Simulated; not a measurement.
## From PBE to G0W0: YAs (honeycomb monolayer)

How far does one-shot GW move the PBE gap of YAs (honeycomb monolayer)?

Calculated with an electronic-structure code; PBE, then G0W0 on it, plane waves, PAW.

**1. Starting point**

The cell holds 2 atoms: 1 Y and 1 As. Cell: a = 4.699 Å, b = 4.699 Å, c = 23.200 Å, α = 90.0°, β = 90.0°, γ = 120.0°. Vacuum lies along c.

The structure was relaxed with PBE. The runs that relaxed it are not among those shown. The default PAW set here is soft_2. Its files were made with PBE. The Coulomb interaction is cut off across the vacuum.

**2. The PBE band structure**

Levels along a band path and on the mesh show where this functional puts the band edges.

This step: DFT, PBE, plane waves, PAW.

input.yaml reads:

```yaml
crystal:
  lattice:
    - [4.6985374882, 0.0, 0.0]
    - [-2.3492687441, 4.0690528254, 0.0]
    - [0.0, 0.0, 23.2]
  atoms:
    - { symbol: "Y", position: [0.3333333333, 0.6666666667, 0.4999703186] }
    - { symbol: As, position: [0.6666666667, 0.3333333333, 0.5000296814] }
  periodic: [true, true, false]
kpoints:
  mp_grid: { grid: [6, 6, 1] }
  band_path:
    path:
      - [0, 0, 0]
      - [0.5, 0, 0]
      - [0.3333333333333, 0.3333333333333, 0]
      - [0, 0, 0]
    npoints: 10
hamiltonian:
  xc: pbe
scf:
  occupations: { method: fermi_dirac, width: 0.02 }
  n_extra_bands: 4
output:
  eigenvalues: true
  write_density: true
  write_potential: true
  elf: true
  volumetric_format: npy
```

Started as:

```
$ dft run input.yaml --threads 8 --pin off --max-ram 13824MiB --backend cpu --events-out ev --progress --plain --runs-dir out
```

Numbers of over 12 decimals in the logs are rounded to 6 here.

Output:

```text
scf.n_extra_bands = 4 over 13 filled bands (N_el = 26.0): the run solves 17 bands
Engine: dft, aarch64-unknown-linux-gnu
Pseudopotentials: kind: paw
Pseudopotential: Y, paw, valence charge 11, recommended cutoff 420 eV (normal), Y.paw
Pseudopotential: As, paw, valence charge 15, recommended cutoff 420 eV (normal), As.paw
Functional definition: PBE
  parameter kappa = 0.804
  parameter beta = 0.066725
  exchange = pbe_x(kappa = kappa, mu = beta*pi^2/3)
  correlation = pbe_c(beta = beta)
Crystal: 2 atoms, lattice volume = 443.551 Å³
Basis set: ecut = 420 eV, 8675 PW (Γ)
Bands: 17, of which v1, the nominal top of the filled ones, is band 13 counted from 1 (12 counted from 0)
Symmetry: 6 space group operations
Space group: P3m1 (ITA 156), of the structure as read, at distance tolerance 7.6e-5 Å
k-points: 7 of 36 (time reversal used)
Non-local potential: Y, projectors of the file, l = 0: 3, l = 1: 2, l = 2: 2, l = 3: 1
Non-local potential: As, projectors of the file, l = 0: 2, l = 1: 2, l = 2: 3, l = 3: 1
PAW form: soft (Blöchl's): semilocal exchange-correlation on the pseudo side does not see the compensation charge
PAW one-centre angular grid: Y, 590 points (default); XC on 64 Gauss nodes
PAW one-centre angular grid: As, 590 points (default); XC on 64 Gauss nodes
Initial density: superposition of atomic densities (neutral atoms: chi_scale 0, normalization atom), corrected by the library's trained network
Initial wavefunctions: pseudopotential atomic-orbital guess
Functional: x = pbe(κ = 0.804, μ = 0.219515), c = pbe(β = 0.066725)
SCF iter   1: F=—  HF=-8705.569425 eV  |F-HF|=—  |Δ(HF+E_count)|=         —  Δρ=1.04e-3  dr2=5.49e-3  ethr=1.77e-3  ⟨swp⟩=9.4  Hψ=765  notcnv=0
preconditioner: auto → Resta (q_TF=auto, 1.700 Å⁻¹)  ε∞=1.8  [insulator: Δε(μ)=1.658 eV  Ē_g=5.555 eV  σ=0.020 eV  W_gap=1.00  n_scr=42 (ndim 8)  ℏωp=5.0 eV  f_vac=0.786  D(μ)=0.00/eV (n_scr^D=0)  ε∞_Penn≈1.8  vacuum switching on, ρ_ref=2.2e-3 e/Å³]
SCF iter   2: F=—  HF=-8705.568214 eV  |F-HF|=—  |Δ(HF+E_count)|=   1.21e-3  Δρ=4.61e-4  dr2=1.00e-3  ethr=2.11e-5  ⟨swp⟩=3.6  Hψ=332  notcnv=0
SCF iter   3: F=—  HF=-8705.568729 eV  |F-HF|=—  |Δ(HF+E_count)|=   5.15e-4  Δρ=1.03e-4  dr2=8.75e-5  ethr=3.86e-6  ⟨swp⟩=2.7  Hψ=211  notcnv=0
SCF iter   4: F=—  HF=-8705.568792 eV  |F-HF|=—  |Δ(HF+E_count)|=   6.31e-5  Δρ=3.93e-5  dr2=1.15e-5  ethr=3.36e-7  ⟨swp⟩=3.0  Hψ=235  notcnv=0
SCF iter   5: F=—  HF=-8705.568799 eV  |F-HF|=—  |Δ(HF+E_count)|=   7.44e-6  Δρ=1.09e-5  dr2=1.55e-6  ethr=4.44e-8  ⟨swp⟩=3.3  Hψ=239  notcnv=0
SCF iter   6: F=—  HF=-8705.568800 eV  |F-HF|=—  |Δ(HF+E_count)|=   9.15e-7  Δρ=4.30e-6  dr2=4.48e-7  ethr=5.96e-9  ⟨swp⟩=2.6  Hψ=171  notcnv=0
SCF iter   7: F=-8705.568800 eV  HF=-8705.568800 eV  |F-HF|=4.75e-8  |Δ(HF+E_count)|=   4.93e-8  Δρ=1.86e-6  dr2=1.27e-8  ethr=3.85e-10  ⟨swp⟩=3.7  Hψ=480  notcnv=0
SCF 1 converged in 7 iterations: F = -8705.568800 eV  dr2 = 1.27e-8
  greatest PAW one-centre occupation: 0.999 electrons in one spin orbital (limit 2), on the As atom at site 1 (counted from 0), in its partial waves of l = 2
NSCF: frozen V_eff on 31 k-points
WARN: The output density's exchange-correlation potential varies sharply where the density is thin. Do not read a vacuum level from v_tot or v_xc, or from such a field of the output density. On a cell that repeats whose density bears no net charge and no dipole along the vacuum's axis use v_es (v_loc + v_h of the components); under efield.dipole_correction with no amplitude use v_es + v_field, which holds any externa [...]
SCF converged after 7 iterations
Free energy (F): -8705.568800 eV
Harris-Foulkes:  -8705.568800 eV  (|F-HF|=4.75e-8)
Internal energy: -8705.568800 eV  (E = F + TS)
E sigma→0 (E₀):  -8705.568800 eV
Fermi energy:    -3.652025 eV
--- Per-component energies (eV) ---
  E_band       = -689.357217
  E_kinetic    = 407.424226
  E_local      = -19308.703434  (includes V_loc(G=0)·N_el)
  E_nonlocal   = -621.027904
  E_hartree    = 9465.701450
  E_xc         = -251.986398
  E_vxc        = -277.428307  (∫ρ·V_xc dr)
  E_paw        = -4660.451055  (= ΣΔE_a)
  E_vpaw       = 178.969773  (= ΣTr[D̂ρ^β])
  E_aug_tail   = 0.000011  (compensation charges beyond the density's cutoff)
  E_ewald      = 6263.474304
  E_smearing   = -0.000000  (= −TS)
  E_closure    = -0.000000  (closes the sum)
  Σ components = -8705.568800   (vs F -8705.568800, Δ=0.00e0)
--- Band table (eV; the first three rows and the last of 7) ---
  k-point 0: bands = [... 9 lower, -13.3483, -5.5262, -5.5262, -4.7338, -2.8293, -1.5116, -1.5116, -0.5923]
  k-point 1: bands = [... 9 lower, -13.2329, -5.7459, -5.3216, -4.7760, -2.6273, -1.5913 (-1.5913°), -1.3788, -0.1530]
  k-point 2: bands = [... 9 lower, -12.9948, -5.9988, -4.8465, -4.8229, -2.2534, -1.7394, -1.1703, -1.1537]
  k-point 6: bands = [... 9 lower, -12.8096, -5.7139, -4.8648, -4.8379, -2.4703, -2.4082, -1.9626, -0.2699]
  ° read free of the cell's end (the report's vacuum.weakly_bound_levels)
```

The job ended after 2.3 s (8 threads of Arm Neoverse V1, shared host; peak memory 0.74 GiB; 16 s of CPU time).

This step gave:

* filled bands: 13
* gap: 1.668 eV
* valence top at: M
* conduction bottom at: Γ
* least direct gap: 1.905 eV
* cell height: 23.2 Å
* thickness between outer atoms: 0.001377 Å
* ionisation potential (top face): 4.499 eV
* electron affinity (top face): 2.832 eV

Over mesh and path the gap is 1.668 eV, from k = (0.500, 0.000, 0.000) to k = Γ. The least direct gap found is 1.905 eV, at k = Γ. The program's warnings for this run: xc potential rough in thin density.

The electronic bands at the labelled points (eV, zero at the top of the highest nominally filled band):

```csv
point,band 10,band 11,band 12,band 13,band 14,band 15,band 16,band 17
Γ,-8.85,-1.03,-1.03,-0.24,1.67,2.99,2.99,3.90
halfway,-8.62,-1.40,-0.59,-0.32,2.06,2.83,3.24,4.16
M,-8.38,-1.55,-0.38,0.00,2.44,2.56,2.69,3.41
halfway,-8.35,-1.41,-0.36,-0.15,2.23,2.31,2.49,4.02
K,-8.31,-1.22,-0.37,-0.34,2.03,2.09,2.53,4.23
halfway,-8.56,-1.43,-0.50,-0.33,2.15,2.65,3.48,3.62
Γ,-8.85,-1.03,-1.03,-0.24,1.67,2.99,2.99,3.90
```

The electronic bands as a text plot (rows in eV, shown from -8.0 to 3.4 only):

```
    3.1 |+++++++++++++++                          ++  +++++++++++
    2.6 |       +++++++++++++++++++++++++++++++++++++++++++
    2.2 |       ++++++++++      +++++++++++++++++++++++++
    1.7 |+++++++                                         ++++++++
    1.2 |
    0.8 |
    0.3 |
   -0.2 |********************************************************
   -0.7 |     ********                              *******
   -1.1 |*********                  ***********       ***********
   -1.6 |         ******************           *******
   -2.1 |
   -2.6 |
   -3.0 |
   -3.5 |
   -4.0 |
   -4.5 |
   -4.9 |
   -5.4 |
   -5.9 |
   -6.3 |
   -6.8 |
   -7.3 |
   -7.8 |
         Γ                   M           K                      Γ
```

Valence density in the ca plane at fractional y = 0.333, with atoms of As within 0.2 Å of it. It is the smooth field of the valence electrons, not physical close to the nuclei.

Ten steps, logarithmic in the rise over the least value, from '0' (0 e/Å³) to '9' (26 e/Å³), each cell a mean:
```
00000000000000000000111110000000000000000000
00000000000000000001122211000000000000000000
00000000000000000001257531000000000000000000
00000000000000000001489841000000000000000000
00000000000000000001379731000000000000000000
00000000000000000001234321000000000000000000
00000000000000000000112110000000000000000000
00000000000000000000011100000000000000000000
00000000000000000000000000000000000000000000
00000000000000000000000000000000000000000000
00000000000000000000000000000000000000000000
00000000000000000000000000000000000000000000
```
Columns run along c (16.0 Å, from fractional 0.16 to 0.84 of the cell), rows up along a (4.7 Å). Atoms in or near the plane, at fractional coordinates: As at (0.50, 0.67).

Electrostatic potential energy in the ca plane at fractional y = 0.333, with atoms of As within 0.2 Å of it. With pseudopotentials it is smooth inside the atoms' cores, unlike the true potential.

Values in units of 1e0 eV, 7 rows by 16 columns, each cell a mean:
```
 0.0  0.0  0.0  0.0  0.0  0.2  0.1 -3.8 -6.2 -0.6  0.2  0.1  0.0  0.0  0.0  0.0
 0.0  0.0  0.0  0.0  0.1  0.4  0.1 -8.3 -7.8 -2.8  0.6  0.2  0.1  0.0  0.0  0.0
 0.0  0.0  0.0  0.0  0.1  0.5  0.0 -7.8 -4.6 -3.7  0.6  0.2  0.1  0.0  0.0  0.0
 0.0  0.0  0.0  0.0  0.1  0.3  0.2 -6.3 -9.4 -1.1  0.4  0.1  0.0  0.0  0.0  0.0
 0.0  0.0  0.0  0.0  0.0 -0.1 -0.5 -2.6 -3.6 -1.0 -0.1  0.0  0.0  0.0  0.0  0.0
 0.0  0.0  0.0  0.0 -0.1 -0.3 -1.3 -4.4 -5.7 -2.3 -0.5 -0.1  0.0  0.0  0.0  0.0
 0.0  0.0  0.0  0.0  0.0 -0.2 -0.9 -3.3 -4.3 -1.6 -0.3 -0.1  0.0  0.0  0.0  0.0
```
Columns run along c (16.0 Å, from fractional 0.16 to 0.84 of the cell; values clipped at the 3rd and 97th percentile), rows up along a (4.7 Å). Atoms in or near the plane, at fractional coordinates: As at (0.50, 0.67).

**3. G0W0 on the 6×6×1 mesh**

G0W0 replaces the xc potential by a self-energy built once from the orbitals of the start. Levels are corrected in the window of bands that the input names, at points of the mesh.

This step: G0W0 on PBE, plane waves, PAW.

input.yaml, the sections that differ from step 2:

```yaml
kpoints:
  mp_grid: { grid: [6, 6, 1] }
scf:
  occupations: { method: fixed }
  convergence: { dr2_threshold: 1.0e-10 }
gw:
  n_empty_bands: 589
  ecut_chi: 70.0
  qp_bands: [v2, c2]
  qp_kpoints: band_edges
  screening: { model: contour_deformation }
# crystal, hamiltonian: as in step 2
# output: removed
```

Output:

```text
[...]
Crystal: 2 atoms, lattice volume = 443.551 Å³
Basis set: ecut = 420 eV, 8675 PW (Γ)
Bands: 17, of which v1, the nominal top of the filled ones, is band 13 counted from 1 (12 counted from 0)
Symmetry: 6 space group operations
[...]
k-points: 7 of 36 (time reversal used)
[...]
SCF iter   1: F=—  HF=-8705.568870 eV  |F-HF|=—  |Δ(HF+E_count)|=         —  Δρ=1.03e-3  dr2=5.57e-3  ethr=1.77e-3  ⟨swp⟩=6.1  Hψ=597  notcnv=0  defer=12
[...]
SCF iter   9: F=-8705.568800 eV  HF=-8705.568800 eV  |F-HF|=2.55e-11  |Δ(HF+E_count)|=   1.89e-9  Δρ=7.61e-8  dr2=2.94e-11  ethr=1.00e-12  ⟨swp⟩=11.6  Hψ=551  notcnv=0
SCF 1 converged in 9 iterations: F = -8705.568800 eV  dr2 = 2.94e-11
[...]
NSCF: frozen V_eff on 7 k-points
G₀W₀ screening: q 1/7
[... further progress lines ...]
SCF converged after 9 iterations
Free energy (F): -8705.568800 eV
[...]
Internal energy: -8705.568800 eV  (E = F + TS)
E sigma→0 (E₀):  -8705.568800 eV
Fermi energy:    -4.496954 eV
[...]
--- Band table (eV; the first three rows and the last of 7) ---
  k-point 0: bands = [... 9 lower, -13.3485, -5.5264, -5.5264, -4.7340, -2.8294, -1.5118, -1.5118, -0.5925]
  k-point 1: bands = [... 9 lower, -13.2331, -5.7460, -5.3218, -4.7761, -2.6275, -1.5915 (-1.5915°), -1.3790, -0.1539]
  k-point 2: bands = [... 9 lower, -12.9950, -5.9989, -4.8467, -4.8231, -2.2535, -1.7396, -1.1704, -1.1539]
  k-point 6: bands = [... 9 lower, -12.8098, -5.7140, -4.8650, -4.8380, -2.4705, -2.4084, -1.9628, -0.2701]
  ° read free of the cell's end (the report's vacuum.weakly_bound_levels)
--- G₀W₀: contour deformation, 6 samples at zero and on the imaginary axis and 2 off it, 36 q-points, 589 empty bands' worth ---
  eigenvalues of the whole cell's RPA ε∞ on this k-mesh (on a slab, of 1 + 4πα/V) = 1.1421, 2.0770, 2.0770; static W/v taken at q = 0 is 0.679717
  gw.qp_kpoints: band_edges: 7 of 7 stored k-points solved, in 1 pass; an edge of the gap read off the rows below is read off those points alone
    ik  band        ε_KS         Σx   Σc(E_QP)       V_xc       Z   E_QP_lin       E_QP  E_QP is
     0    12     -5.5264   -15.7485     1.6076   -13.3789  0.6941    -6.3194    -6.2884  root
     0    13     -4.7340   -12.1475     1.2261    -9.8815  0.7298    -5.8196    -5.7739  root
     0    14     -2.8294    -3.7531    -3.3024    -7.6422  0.7554    -2.2296    -2.2427  root
     0    15     -1.5118    -7.8357    -4.7924   -13.5703  0.6842    -0.5133    -0.5696  root
     1    12     -5.3218   -15.7627     1.5133   -13.4802  0.7008    -6.1190    -6.0909  root
     1    13     -4.7761   -12.3942     1.1641   -10.2320  0.7251    -5.8165    -5.7742  root
     1    14     -2.6275    -4.1456    -3.5409    -8.3330  0.7438    -1.9632    -1.9809  root
     1    15     -1.5915    -7.7497    -4.6958   -13.3863  0.6884    -0.5971    -0.6506  root
     2    12     -4.8467   -12.8246     1.0577   -10.8405  0.7171    -5.8082    -5.7731  root
     2    13     -4.8231   -15.8548     1.3253   -13.7492  0.7162    -5.6275    -5.6033  root
     2    14     -2.2535    -4.8185    -4.0598    -9.6151  0.7202    -1.4892    -1.5168  root
     2    15     -1.7396    -7.6069    -4.5281   -13.0732  0.6955    -0.7525    -0.8014  root
     3    12     -4.8759   -13.0183     1.0104   -11.1148  0.7136    -5.8018    -5.7690  root
     3    13     -4.4970   -16.0101     1.2642   -13.9547  0.7253    -5.3100    -5.2881  root
     3    14     -2.0565    -4.8742    -4.2540    -9.8506  0.7107    -1.3059    -1.3341  root
     3    15     -1.9407    -7.8337    -3.8271   -12.5383  0.7258    -1.0319    -1.0632  root
     4    12     -5.0006   -15.7478     1.4140   -13.5367  0.7119    -5.8241    -5.7978  root
     4    13     -4.8249   -12.7279     1.0854   -10.6989  0.7192    -5.8065    -5.7686  root
     4    14     -2.3497    -4.6560    -3.9169    -9.2902  0.7266    -1.6076    -1.6324  root
     4    15     -1.8501    -7.3302    -4.3357   -12.5747  0.7032    -0.8987    -0.9412  root
     5    12     -4.8536   -13.0475     1.0122   -11.1385  0.7144    -5.7832    -5.7505  root
     5    13     -4.6854   -15.5008     1.3892   -13.2432  0.7246    -5.5829    -5.5539  root
     5    14     -2.1455    -6.9135    -3.9893   -11.7703  0.7171    -1.2447    -1.2779  root
     5    15     -2.1172    -7.6157    -3.7527   -12.2296  0.7266    -1.2259    -1.2560  root
     6    12     -4.8650   -14.4041     1.4966   -11.9139  0.7280    -5.8985    -5.8585  root
     6    13     -4.8380   -13.1911     0.9907   -11.3155  0.7137    -5.7543    -5.7229  root
     6    14     -2.4705    -8.8915    -3.4292   -13.2421  0.7325    -1.5213    -1.5490  root
     6    15     -2.4084    -6.6429    -3.7723   -11.2555  0.7260    -1.5402    -1.5680  root
```

It took 4.4 min on 8 threads; peak memory 10 GiB; 34 min of CPU time.

Numbers from this step:

```
bands summed                                    : 602
plane waves in the screening matrix             : 589
q-points in the mesh                            : 36
G0W0 gap over the corrected points              : 3.045 eV
k of the valence top                            : 0, -0.5, 0
k of the conduction bottom                      : 0, 0, 0
starting gap on the mesh                        : 1.668 eV
Z at the valence top                            : 0.7253
Z at the conduction bottom                      : 0.7554
least direct G0W0 gap over the corrected points : 3.531 eV
```

Over all 7 irreducible mesh points the G0W0 gap is 3.045 eV, from k = (0.000, -0.500, 0.000) to k = Γ. The PBE gap of this run on the mesh is 1.668 eV. The two states that bound the G0W0 gap lie that far apart at the start, so the correction of the gap is 3.045 − 1.668 = +1.377 eV.

Labels follow the order of the start: v1 is the top filled band, c1 the lowest empty one; levels that stay degenerate share a row, the window can cut a multiplet, doubted levels are not marked in this list, bands outside the window were not corrected, and the list may be a part of the corrected levels. Levels before and after the correction, in eV, zero at the valence-band top of each column:

```csv
,conduction bottom,valence top
Kohn-Sham,1.67,0.00
G0W0,3.05,0.00
```

```csv
,level,occupation,energy (eV)
Kohn-Sham,Γ v2,2,-1.029
Kohn-Sham,Γ v1,2,-0.237
Kohn-Sham,Γ c1,0,1.668
Kohn-Sham,Γ c2,0,2.985
Kohn-Sham,(0 -0.5 0) v2,2,-0.379
Kohn-Sham,(0 -0.5 0) v1,2,0.000
Kohn-Sham,(0 -0.5 0) c1,0,2.440
Kohn-Sham,(0 -0.5 0) c2,0,2.556
G0W0,Γ v2,2,-1.000
G0W0,Γ v1,2,-0.486
G0W0,Γ c1,0,3.045
G0W0,Γ c2,0,4.719
G0W0,(0 -0.5 0) v2,2,-0.481
G0W0,(0 -0.5 0) v1,2,0.000
G0W0,(0 -0.5 0) c1,0,3.954
G0W0,(0 -0.5 0) c2,0,4.225
```

The parts of the quasiparticle energy for the two states that bound the G0W0 gap, in eV on the run's own scale (QP = start + Σx + Σc − Vxc, with Σc at the quasiparticle energy):

```csv
edge,k,band,start,Σx,Σc,Vxc,Z,QP
valence top,"(0.000, -0.500, 0.000)",13,−4.497,−16.010,1.264,−13.955,0.725,−5.288
conduction bottom,Γ,14,−2.829,−3.753,−3.302,−7.642,0.755,−2.243
```

(Part 1 of 2 ends here.)

[Paths, hosts, dates, memory and timing lines, banners, echoed tables and standing remarks are left out of the program output.]

[Logs are printed without paths, hosts, clocks, repeated set-up lines and the standing remarks that a program may print on its own settings, such as how far it seeks lower states.]

[Runs of the session that timed out or met a known fault of the program may be left out.]

[Cells called generated may have been cut or substituted from an entry of the Crystallography Open Database or the Materials Project.]

[Hosts, paths, dates, database ids (printed as entryN), source tags and the programs' standing remarks are cut or masked in the printed files.]
